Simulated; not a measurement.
# Surface bands of Sr(110), 15 layers

Wanted: the surface levels of Sr(110), 15 layers, and its levels against the vacuum.

Main program and level: unnamed code; plane-wave DFT, PBE, built-in PAW, in the first sound run; inputs show where later runs differ.

### 1. The starting structure

The cell holds 15 atoms: 15 Sr. Cell: a = 6.080 Å, b = 4.299 Å, c = 48.094 Å, α = 90.0°, β = 90.0°, γ = 90.0°. Vacuum lies along c.

### 2. Relaxation

The structure is relaxed first, because levels and dipoles at a surface follow the positions of the outer atoms.

Contents of input.yaml:

```yaml
crystal:
  lattice:
    - [6.08, 0.0, 0.0]
    - [0.0, 4.2992092296, 0.0]
    - [0.0, 0.0, 48.0944646073]
  atoms:
    - { symbol: Sr, position: [0.0, 0.0, 0.1871317224] }
    - { symbol: Sr, position: [0.5, 0.5, 0.2318271906] }
    - { symbol: Sr, position: [0.0, 0.0, 0.2765226589] }
    - { symbol: Sr, position: [0.5, 0.5, 0.3212181271] }
    - { symbol: Sr, position: [0.0, 0.0, 0.3659135953] }
    - { symbol: Sr, position: [0.5, 0.5, 0.4106090635] }
    - { symbol: Sr, position: [0.0, 0.0, 0.4553045318] }
    - { symbol: Sr, position: [0.5, 0.5, 0.5] }
    - { symbol: Sr, position: [0.0, 0.0, 0.5446954682] }
    - { symbol: Sr, position: [0.5, 0.5, 0.5893909365] }
    - { symbol: Sr, position: [0.0, 0.0, 0.6340864047] }
    - { symbol: Sr, position: [0.5, 0.5, 0.6787818729] }
    - { symbol: Sr, position: [0.0, 0.0, 0.7234773411] }
    - { symbol: Sr, position: [0.5, 0.5, 0.7681728094] }
    - { symbol: Sr, position: [0.0, 0.0, 0.8128682776] }
kpoints:
  mp_grid: { grid: [8, 10, 1] }
hamiltonian:
  xc: pbe
scf:
  occupations: { method: fermi_dirac, width: 0.1 }
  convergence: { dr2_threshold: 1.0e-08 }
efield:
  axis: 3
  dipole_correction: true
  ramp_position: 0.97
  ramp_width: 0.06
relax:
  f_tol: 0.01
  max_steps: 60
  constraints: [{ sites: [3, 4, 5, 6, 7, 8, 9, 10, 11] }]
output:
  write_potential: true
  write_density: true
  volumetric_format: npy
```

Command:

```console
dft run input.yaml --threads 4 --pin off --max-ram 12288MiB --backend cpu --events-out ev --progress --plain --runs-dir out
```

Numbers of over 12 decimals in the logs are rounded to 6 here.

Log:

```text
Engine: dft, aarch64-unknown-linux-gnu
Pseudopotentials: kind: paw
Pseudopotential: Sr, paw, valence charge 10, recommended cutoff 420 eV (normal), Sr.paw
Functional definition: PBE
  parameter kappa = 0.804
  parameter beta = 0.066725
  exchange = pbe_x(kappa = kappa, mu = beta*pi^2/3)
  correlation = pbe_c(beta = beta)
Crystal: 15 atoms, lattice volume = 1257.150 Å³
Basis set: ecut = 420 eV, 24639 PW (Γ), exchange–correlation on 90×60×648 points (8 copies of the dense FFT grid, shifted against one another)
Bands: 90, of which v1, the nominal top of the filled ones, is band 75 counted from 1 (74 counted from 0)
Symmetry: 4 space group operations
k-points: 30 of 80
Non-local potential: Sr, projectors of the file, l = 0: 3, l = 1: 2, l = 2: 2
PAW form: soft (Blöchl's): semilocal exchange-correlation on the pseudo side does not see the compensation charge
PAW one-centre angular grid: Sr, 110 points (default); XC on 64 Gauss nodes
Initial density: superposition of atomic densities (neutral atoms: chi_scale 0, normalization atom), corrected by the library's trained network
Initial wavefunctions: pseudopotential atomic-orbital guess
Functional: x = pbe(κ = 0.804, μ = 0.219515), c = pbe(β = 0.066725)
SCF iter   1: F=—  HF=-53162.526916 eV  |F-HF|=—  |Δ(HF+E_count)|=         —  Δρ=2.77e-3  dr2=1.91e1  ethr=1.77e-3  p=0.000 e·Å  D=1.03e-13 V/Å  ΔV_dip=-0.00 eV  dr2_dipole=2.59e-10  V_vac-E_F(+/−)=2.14/2.14 eV  ⟨swp⟩=16.3  Hψ=41201  notcnv=0
efield: sawtooth ramp at fractional position 0.9700 (set: `efield.ramp_position`, or a place that a band, a saddle search or an elastic batch's reference lends), width 0.0600; the density the first Hamiltonian is built on has a dipole p = 0.000 e·Å; the dipole correction subtracts the counter field D = 1.03e-13 V/Å, which shifts the + side's vacuum level by -0.00 eV against the − side's; the planar-averaged density in the ramp window peaks in size at 2.1e-6 e/Å³
automatic band count: the SCF goes on with 105 bands, as 90 were too few: the levels above may hold too much charge
preconditioner: auto → LDOS  [metal: Δε(μ)=0.004 eV  Ē_g=2.189 eV  σ=0.100 eV  W_gap=0.01  n_scr=160 (ndim 8)  ℏωp=5.7 eV  f_vac=0.293  D(μ)=19.98/eV (n_scr^D=92)  β→1.0]
SCF iter   2: F=—  HF=-53162.318612 eV  |F-HF|=—  |Δ(HF+E_count)|=   2.08e-1  Δρ=6.26e-4  dr2=5.26e-2  ethr=1.77e-3  p=0.000 e·Å  D=4.91e-7 V/Å  ΔV_dip=-0.00 eV  dr2_dipole=3.98e-10  V_vac-E_F(+/−)=2.47/2.47 eV  ⟨swp⟩=1.9  Hψ=3693  notcnv=0
SCF iter   3: F=—  HF=-53162.320188 eV  |F-HF|=—  |Δ(HF+E_count)|=   1.58e-3  Δρ=3.72e-4  dr2=1.15e-2  ethr=3.51e-5  p=-0.000 e·Å  D=-1.49e-7 V/Å  ΔV_dip=0.00 eV  dr2_dipole=5.03e-10  V_vac-E_F(+/−)=2.54/2.54 eV  ⟨swp⟩=2.8  Hψ=5759  notcnv=0
SCF iter   4: F=—  HF=-53162.319956 eV  |F-HF|=—  |Δ(HF+E_count)|=   2.32e-4  Δρ=1.21e-4  dr2=5.75e-4  ethr=7.69e-6  p=-0.000 e·Å  D=-2.88e-7 V/Å  ΔV_dip=0.00 eV  dr2_dipole=5.59e-11  V_vac-E_F(+/−)=2.57/2.57 eV  ⟨swp⟩=2.2  Hψ=4099  notcnv=0
SCF iter   5: F=—  HF=-53162.320021 eV  |F-HF|=—  |Δ(HF+E_count)|=   6.53e-5  Δρ=3.03e-5  dr2=2.95e-5  ethr=3.83e-7  p=-0.000 e·Å  D=-2.63e-7 V/Å  ΔV_dip=0.00 eV  dr2_dipole=7.19e-11  V_vac-E_F(+/−)=2.59/2.59 eV  ⟨swp⟩=2.2  Hψ=5163  notcnv=0
SCF iter   6: F=—  HF=-53162.319962 eV  |F-HF|=—  |Δ(HF+E_count)|=   5.87e-5  Δρ=2.11e-5  dr2=1.14e-5  ethr=1.97e-8  p=0.000 e·Å  D=1.00e-8 V/Å  ΔV_dip=-0.00 eV  dr2_dipole=5.61e-11  V_vac-E_F(+/−)=2.59/2.59 eV  ⟨swp⟩=2.9  Hψ=6124  notcnv=0
SCF iter   7: F=—  HF=-53162.320158 eV  |F-HF|=—  |Δ(HF+E_count)|=   1.96e-4  Δρ=4.56e-6  dr2=1.18e-6  ethr=7.61e-9  p=-0.000 e·Å  D=-7.41e-8 V/Å  ΔV_dip=0.00 eV  dr2_dipole=3.45e-13  V_vac-E_F(+/−)=2.59/2.59 eV  ⟨swp⟩=2.0  Hψ=5504  notcnv=0
SCF iter   8: F=—  HF=-53162.320159 eV  |F-HF|=—  |Δ(HF+E_count)|=   4.53e-7  Δρ=1.22e-6  dr2=1.02e-7  ethr=7.85e-10  p=-0.000 e·Å  D=-2.11e-8 V/Å  ΔV_dip=0.00 eV  dr2_dipole=2.00e-14  V_vac-E_F(+/−)=2.59/2.59 eV  ⟨swp⟩=2.1  Hψ=5257  notcnv=0
SCF iter   9: F=-53162.320159 eV  HF=-53162.320159 eV  |F-HF|=1.49e-9  |Δ(HF+E_count)|=   2.51e-8  Δρ=4.13e-7  dr2=3.53e-9  ethr=6.67e-12  p=-0.000 e·Å  D=-4.89e-9 V/Å  ΔV_dip=0.00 eV  dr2_dipole=4.06e-12  V_vac-E_F(+/−)=2.59/2.59 eV  ⟨swp⟩=11.2  Hψ=22914  notcnv=0
SCF 1 converged in 9 iterations: F = -53162.320159 eV  dr2 = 3.53e-9
  greatest PAW one-centre occupation: 0.988 electrons in one spin orbital (limit 2), on the Sr atom at site 0 (counted from 0), in its partial waves of l = 0
relax step   1: F+E_penalty+E_count = -53162.32015854 eV  Δ(F+E_penalty+E_count) = +0.000e0 eV  max|allowed force component| = 7.049e-2 eV/Å  Δτ_max = 0.0000 Å  (9 SCF iters, accepted)
Bands: 105, of which v1, the nominal top of the filled ones, is band 75 counted from 1 (74 counted from 0)
Initial density: handed on by an earlier stage of this run
Initial wavefunctions: those handed on with the density
iter 1 solved again at ethr=1.37e-5 eV; its pass at ethr=3.10e-3 eV (dr2=2.05e-2 eV) is discarded
SCF iter   1: F=—  HF=-53162.326883 eV  |F-HF|=—  |Δ(HF+E_count)|=         —  Δρ=3.13e-4  dr2=1.89e-2  ethr=1.37e-5  p=-0.000 e·Å  D=-4.89e-9 V/Å  ΔV_dip=0.00 eV  dr2_dipole=3.69e-12  V_vac-E_F(+/−)=2.60/2.60 eV  ⟨swp⟩=3.0  Hψ=9651  notcnv=0
efield: sawtooth ramp at fractional position 0.9700 (set: `efield.ramp_position`, or a place that a band, a saddle search or an elastic batch's reference lends), width 0.0600; the density the first Hamiltonian is built on has a dipole p = -0.000 e·Å; the dipole correction subtracts the counter field D = -4.89e-9 V/Å, which shifts the + side's vacuum level by +0.00 eV against the − side's; the planar-averaged density in the ramp window peaks in size at 2.4e-6 e/Å³
preconditioner: auto → LDOS  [metal: Δε(μ)=0.004 eV  Ē_g=2.227 eV  σ=0.100 eV  W_gap=0.01  n_scr=160 (ndim 8)  ℏωp=5.7 eV  f_vac=0.294  D(μ)=20.28/eV (n_scr^D=94)  β→1.0]
SCF iter   2: F=—  HF=-53162.325858 eV  |F-HF|=—  |Δ(HF+E_count)|=   1.02e-3  Δρ=8.87e-5  dr2=6.48e-4  ethr=1.26e-5  p=0.000 e·Å  D=3.60e-8 V/Å  ΔV_dip=-0.00 eV  dr2_dipole=1.12e-12  V_vac-E_F(+/−)=2.58/2.58 eV  ⟨swp⟩=1.4  Hψ=3201  notcnv=0
SCF iter   3: F=—  HF=-53162.325907 eV  |F-HF|=—  |Δ(HF+E_count)|=   4.82e-5  Δρ=4.09e-5  dr2=9.39e-5  ethr=4.32e-7  p=0.000 e·Å  D=3.77e-8 V/Å  ΔV_dip=-0.00 eV  dr2_dipole=9.21e-13  V_vac-E_F(+/−)=2.59/2.59 eV  ⟨swp⟩=2.0  Hψ=5087  notcnv=0
SCF iter   4: F=—  HF=-53162.325820 eV  |F-HF|=—  |Δ(HF+E_count)|=   8.60e-5  Δρ=2.36e-5  dr2=1.31e-5  ethr=6.26e-8  p=0.000 e·Å  D=3.71e-8 V/Å  ΔV_dip=-0.00 eV  dr2_dipole=6.78e-12  V_vac-E_F(+/−)=2.59/2.59 eV  ⟨swp⟩=2.2  Hψ=5279  notcnv=0
SCF iter   5: F=—  HF=-53162.326025 eV  |F-HF|=—  |Δ(HF+E_count)|=   2.04e-4  Δρ=6.02e-6  dr2=1.76e-6  ethr=8.75e-9  p=0.000 e·Å  D=2.39e-8 V/Å  ΔV_dip=-0.00 eV  dr2_dipole=3.35e-12  V_vac-E_F(+/−)=2.59/2.59 eV  ⟨swp⟩=2.0  Hψ=5262  notcnv=0
SCF iter   6: F=—  HF=-53162.326025 eV  |F-HF|=—  |Δ(HF+E_count)|=   2.03e-7  Δρ=2.52e-6  dr2=1.82e-7  ethr=1.17e-9  p=0.000 e·Å  D=6.20e-9 V/Å  ΔV_dip=-0.00 eV  dr2_dipole=1.14e-12  V_vac-E_F(+/−)=2.59/2.59 eV  ⟨swp⟩=2.2  Hψ=5156  notcnv=0
SCF iter   7: F=-53162.326025 eV  HF=-53162.326025 eV  |F-HF|=1.16e-9  |Δ(HF+E_count)|=   1.08e-8  Δρ=3.86e-7  dr2=6.58e-9  ethr=6.67e-12  p=0.000 e·Å  D=1.72e-9 V/Å  ΔV_dip=-0.00 eV  dr2_dipole=1.42e-12  V_vac-E_F(+/−)=2.59/2.59 eV  ⟨swp⟩=9.9  Hψ=24689  notcnv=0
SCF 2 converged in 7 iterations: F = -53162.326025 eV  dr2 = 6.58e-9
relax step   2: F+E_penalty+E_count = -53162.32602473 eV  Δ(F+E_penalty+E_count) = -5.866e-3 eV  max|allowed force component| = 4.893e-2 eV/Å  Δτ_max = 0.0441 Å  (7 SCF iters, accepted)
SCF iter   1: F=—  HF=-53162.331471 eV  |F-HF|=—  |Δ(HF+E_count)|=         —  Δρ=5.75e-4  dr2=6.42e-2  ethr=4.15e-4  p=0.000 e·Å  D=1.72e-9 V/Å  ΔV_dip=-0.00 eV  dr2_dipole=2.90e-9  V_vac-E_F(+/−)=2.60/2.60 eV  ⟨swp⟩=7.1  Hψ=7798  notcnv=0
efield: sawtooth ramp at fractional position 0.9700 (set: `efield.ramp_position`, or a place that a band, a saddle search or an elastic batch's reference lends), width 0.0600; the density the first Hamiltonian is built on has a dipole p = 0.000 e·Å; the dipole correction subtracts the counter field D = 1.72e-9 V/Å, which shifts the + side's vacuum level by -0.00 eV against the − side's; the planar-averaged density in the ramp window peaks in size at 2.2e-6 e/Å³
preconditioner: auto → LDOS  [metal: Δε(μ)=0.006 eV  Ē_g=2.228 eV  σ=0.100 eV  W_gap=0.02  n_scr=160 (ndim 8)  ℏωp=5.7 eV  f_vac=0.297  D(μ)=20.20/eV (n_scr^D=94)  β→1.0]
SCF iter   2: F=—  HF=-53162.329648 eV  |F-HF|=—  |Δ(HF+E_count)|=   1.82e-3  Δρ=1.47e-4  dr2=2.06e-3  ethr=4.28e-5  p=0.000 e·Å  D=3.28e-7 V/Å  ΔV_dip=-0.00 eV  dr2_dipole=3.80e-9  V_vac-E_F(+/−)=2.57/2.57 eV  ⟨swp⟩=2.0  Hψ=3942  notcnv=0
SCF iter   3: F=—  HF=-53162.330027 eV  |F-HF|=—  |Δ(HF+E_count)|=   3.79e-4  Δρ=7.79e-5  dr2=3.17e-4  ethr=1.37e-6  p=0.000 e·Å  D=3.46e-7 V/Å  ΔV_dip=-0.00 eV  dr2_dipole=1.84e-11  V_vac-E_F(+/−)=2.59/2.59 eV  ⟨swp⟩=2.8  Hψ=5031  notcnv=0
SCF iter   4: F=—  HF=-53162.330037 eV  |F-HF|=—  |Δ(HF+E_count)|=   9.72e-6  Δρ=4.24e-5  dr2=4.31e-5  ethr=2.12e-7  p=0.000 e·Å  D=1.90e-7 V/Å  ΔV_dip=-0.00 eV  dr2_dipole=1.85e-12  V_vac-E_F(+/−)=2.59/2.59 eV  ⟨swp⟩=2.0  Hψ=5192  notcnv=0
SCF iter   5: F=—  HF=-53162.329957 eV  |F-HF|=—  |Δ(HF+E_count)|=   7.98e-5  Δρ=1.13e-5  dr2=5.99e-6  ethr=2.87e-8  p=0.000 e·Å  D=9.48e-8 V/Å  ΔV_dip=-0.00 eV  dr2_dipole=1.44e-13  V_vac-E_F(+/−)=2.59/2.59 eV  ⟨swp⟩=2.0  Hψ=5283  notcnv=0
SCF iter   6: F=—  HF=-53162.330149 eV  |F-HF|=—  |Δ(HF+E_count)|=   1.92e-4  Δρ=4.23e-6  dr2=6.54e-7  ethr=4.00e-9  p=0.000 e·Å  D=2.96e-8 V/Å  ΔV_dip=-0.00 eV  dr2_dipole=2.76e-12  V_vac-E_F(+/−)=2.60/2.60 eV  ⟨swp⟩=2.1  Hψ=5265  notcnv=0
SCF iter   7: F=—  HF=-53162.330149 eV  |F-HF|=—  |Δ(HF+E_count)|=   8.93e-8  Δρ=8.22e-7  dr2=3.08e-8  ethr=4.36e-10  p=0.000 e·Å  D=4.61e-9 V/Å  ΔV_dip=-0.00 eV  dr2_dipole=6.06e-13  V_vac-E_F(+/−)=2.60/2.60 eV  ⟨swp⟩=2.0  Hψ=5700  notcnv=0
SCF iter   8: F=-53162.330149 eV  HF=-53162.330149 eV  |F-HF|=1.54e-9  |Δ(HF+E_count)|=   7.31e-9  Δρ=3.79e-7  dr2=3.22e-9  ethr=6.67e-12  p=0.000 e·Å  D=2.16e-10 V/Å  ΔV_dip=-0.00 eV  dr2_dipole=4.27e-13  V_vac-E_F(+/−)=2.60/2.60 eV  ⟨swp⟩=11.1  Hψ=22290  notcnv=0
SCF 3 converged in 8 iterations: F = -53162.330149 eV  dr2 = 3.22e-9
relax step   3: F+E_penalty+E_count = -53162.33014872 eV  Δ(F+E_penalty+E_count) = -4.124e-3 eV  max|allowed force component| = 6.378e-3 eV/Å  Δτ_max = 0.0852 Å  (8 SCF iters, accepted)
NSCF: frozen V_eff on 30 k-points
the band table was solved once a step of the walk had ended and its energy, with any forces and stress, was formed, with the checks that follow a solve (16295 applications of the Hamiltonian). They found nothing against the state; the energy, forces and stress were not computed again (output.eigenvalues in the input reference)
WARN: The output density's exchange-correlation potential varies sharply where the density is thin. Do not read a vacuum level from v_tot or v_xc, or from such a field of the output density. On a cell that repeats whose density bears no net charge and no dipole along the vacuum's axis use v_es (v_loc + v_h of the components); under efield.dipole_correction with no amplitude use v_es + v_field, which holds any externa [...]
SCF converged after 8 iterations
Free energy (F): -53162.330149 eV
Harris-Foulkes:  -53162.330149 eV  (|F-HF|=1.54e-9)
Internal energy: -53161.660632 eV  (E = F + TS)
E sigma→0 (E₀):  -53161.995390 eV
Entropy (-TS):   -0.669517 eV (-44.634 meV/atom)
Fermi energy:    2.479320 eV
Dipole field:    D = -0.000000 V/Å  (p = -0.000002 e·Å, saw-weighted, corrected)
Work function:   Φ+ = 2.5958 eV   Φ− = 2.5958 eV
Levels:          The Fermi level and band energies are counted from a zero that moves with the ramp; work functions are not
--- Per-component energies (eV) ---
  E_band       = -2442.621676
  E_kinetic    = 3616.761266
  E_local      = -81013.038838  (includes V_loc(G=0)·N_el)
  E_nonlocal   = 3043.179458
  E_hartree    = 37452.929193
  E_xc         = -2565.384792
  E_vxc        = -2384.646594  (∫ρ·V_xc dr)
  E_paw        = -40420.752069  (= ΣΔE_a)
  E_vpaw       = -610.730602  (= ΣTr[D̂ρ^β])
  E_aug_tail   = -0.000017  (compensation charges beyond the density's cutoff)
  E_efield     = 0.000000  (sawtooth field / dipole correction)
  E_vefield    = -0.000000  (∫n·V_field dr)
  E_ewald      = 26724.645168
  E_smearing   = -0.669517  (= −TS)
  E_closure    = 0.000000  (closes the sum)
  Σ components = -53162.330149   (vs F -53162.330149, Δ=0.00e0)
--- Forces (eV/Å), atoms counted from 1 ---
  atom   1  Sr     0.00000000     0.00000000    -0.00527578
  atom   2  Sr     0.00000000     0.00000000    -0.00136984
  atom   3  Sr     0.00000000     0.00000000     0.00637724
  atom   4  Sr     0.00000000     0.00000000     0.03445346
  atom   5  Sr     0.00000000     0.00000000     0.00614194
  atom   6  Sr     0.00000000     0.00000000    -0.00159113
  atom   7  Sr     0.00000000     0.00000000    -0.00123755
  atom   8  Sr     0.00000000     0.00000000     0.00000007
  atom   9  Sr     0.00000000     0.00000000     0.00123782
  atom  10  Sr     0.00000000     0.00000000     0.00159131
  atom  11  Sr     0.00000000     0.00000000    -0.00614217
  atom  12  Sr     0.00000000     0.00000000    -0.03445400
  atom  13  Sr     0.00000000     0.00000000    -0.00637768
  atom  14  Sr     0.00000000     0.00000000     0.00137000
  atom  15  Sr     0.00000000     0.00000000     0.00527616
  max |Σ_I F_I| component: 1.36e-7 eV/Å
--- Band table (eV; the first three rows and the last of 30) ---
  k-point 0: bands = [... 71 lower, 2.0229, 2.1745, 2.3264, 2.3985, 2.6162, 2.6530, 2.8249, 2.8654, ... 26 higher]
  k-point 1: bands = [... 71 lower, 2.1079, 2.2535, 2.3815, 2.4503, 2.6906, 2.7087, 2.8867, 2.8973, ... 26 higher]
  k-point 2: bands = [... 71 lower, 2.3398, 2.4450, 2.4692, 2.5456, 2.8422, 2.8604, 2.8877, 2.9527, ... 26 higher]
  k-point 29: bands = [... 71 lower, 2.4576, 2.5059, 2.5060, 2.5116, 2.5161, 2.5165, 2.5244, 2.5288, ... 26 higher]
--- Relaxed structure (3 steps of the walk, 3 accepted, 0 SCFs on fresh bases) ---
  F+E_penalty+E_count = -53162.33014872 eV   max|allowed force component| = 6.378e-3 eV/Å
  atoms:
    - { symbol: Sr, position: [0.0, 0.0, 0.189819] }
    - { symbol: Sr, position: [0.500000, 0.500000, 0.233268] }
    - { symbol: Sr, position: [0.0, 0.0, 0.276607] }
    - { symbol: Sr, position: [0.500000, 0.500000, 0.321218] }
    - { symbol: Sr, position: [0.0, 0.0, 0.365914] }
    - { symbol: Sr, position: [0.500000, 0.500000, 0.410609] }
    - { symbol: Sr, position: [0.0, 0.0, 0.455305] }
    - { symbol: Sr, position: [0.500000, 0.500000, 0.500000] }
    - { symbol: Sr, position: [0.0, 0.0, 0.544695] }
    - { symbol: Sr, position: [0.500000, 0.500000, 0.589391] }
    - { symbol: Sr, position: [0.0, 0.0, 0.634086] }
    - { symbol: Sr, position: [0.500000, 0.500000, 0.678782] }
    - { symbol: Sr, position: [0.0, 0.0, 0.723393] }
    - { symbol: Sr, position: [0.500000, 0.500000, 0.766732] }
    - { symbol: Sr, position: [0.0, 0.0, 0.810181] }
```

It took 7.4 min on 4 threads of Arm Neoverse V1, shared host; peak memory 4.3 GiB; 29 min of CPU time.

Relaxation path:

```
step  energy less that of the first step (eV)  largest force component (eV/Å)
   1                                   0.0000                          0.0705
   2                                  -0.0059                          0.0489
   3                                  -0.0100                          0.0064
```

Forces are held to the 4 operations that the run works with; a distortion that breaks them can't arise in this run.

The atoms that moved most (Å):

```
atom     dx     dy      dz  length
Sr15  0.000  0.000  -0.129   0.129
 Sr1  0.000  0.000   0.129   0.129
Sr14  0.000  0.000  -0.069   0.069
 Sr2  0.000  0.000   0.069   0.069
```

This step gave:

- energy at zero smearing: -53161.9954 eV
- work function, upper face: 2.596 eV

The relaxation took 3 steps and lowered the energy by 0.0100 eV; the largest force on the free atoms ends at 0.0064 eV/Å.

The work function of the upper face is 2.60 eV.

(Continued in part 2 of 3.)

[Logs are printed without paths, hosts, clocks, repeated set-up lines and the standing remarks that a program may print on its own settings, such as how far it seeks lower states.]

[Hosts, paths, dates, database ids (printed as entryN), source tags and the programs' standing remarks are cut or masked in the printed files.]

[Maps of the electrostatic potential energy from the program leave out the sawtooth potential of an applied field or a dipole correction, so their vacuum need not be flat; planar profiles and work functions include it.]
